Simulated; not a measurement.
```
Simulated STM of Cu(111)-(2x1)-S, hcp site
1.0
     5.10531    0.00000    0.00000
     1.27633    2.21066    0.00000
     0.00000    0.00000   25.16831
Cu S
8 1
Direct
  0.00000 0.00000 0.33773
  0.50000 0.00000 0.33773
  0.16667 0.33333 0.42054
  0.66667 0.33333 0.42054
  0.33445 0.66555 0.50120
  0.83117 0.66883 0.50161
  0.99282 0.00718 0.58133
  0.50656 0.99344 0.58443
  0.29465 0.70535 0.65245
# method: plane-wave DFT, r2SCAN, built-in PAW; Tersoff-Hamann images (and 1 further level or step)
# program: unnamed code
# settings of one run: cutoff 500 eV, 12×30×1 k-mesh, Fermi-Dirac occupations, smearing width 0.05 eV, surface Cu(111)-(2x1)-S, hcp site, biases (-0.3, -1, -2, 0.3, 1, 2) V, heights (2.5, 4) Å
# cost: 4 runs, 21 min in all on 4 threads of Arm Neoverse V2, shared host (the runs of this entry)
# notes: The program’s warnings: published levels not confirmed, symmetry narrowed by mesh and xc potential rough in thin density. The in-plane cell was held at the value typed in, not relaxed.
# work function: 5.54 eV
# filled states, sample bias -0.3 V, setpoint the mean density at 2.5 Å: corrugation 1.1 Å, highest over S
# filled states, sample bias -0.3 V, setpoint the mean density at 4 Å: corrugation 0.46 Å, highest over S
# filled states, sample bias -1 V, setpoint the mean density at 2.5 Å: corrugation 1.1 Å, highest over S
# filled states, sample bias -1 V, setpoint the mean density at 4 Å: corrugation 0.46 Å, highest over S
# filled states, sample bias -2 V, setpoint the mean density at 2.5 Å: corrugation 0.90 Å, highest over S
# filled states, sample bias -2 V, setpoint the mean density at 4 Å: corrugation 0.39 Å, highest over S
# empty states, sample bias +0.3 V, setpoint the mean density at 2.5 Å: corrugation 1.0 Å, highest over S
# empty states, sample bias +0.3 V, setpoint the mean density at 4 Å: corrugation 0.46 Å, highest over S
# empty states, sample bias +1 V, setpoint the mean density at 2.5 Å: corrugation 0.93 Å, highest over S
# empty states, sample bias +1 V, setpoint the mean density at 4 Å: corrugation 0.38 Å, highest over S
# empty states, sample bias +2 V, setpoint the mean density at 2.5 Å: corrugation 0.88 Å, highest over S
# empty states, sample bias +2 V, setpoint the mean density at 4 Å: corrugation 0.36 Å, highest over S
```

[Logs are printed without paths, hosts, clocks, repeated set-up lines and the standing remarks that a program may print on its own settings, such as how far it seeks lower states.]

[Hosts, paths, dates, database ids (printed as entryN), source tags and the programs' standing remarks are cut or masked in the printed files.]
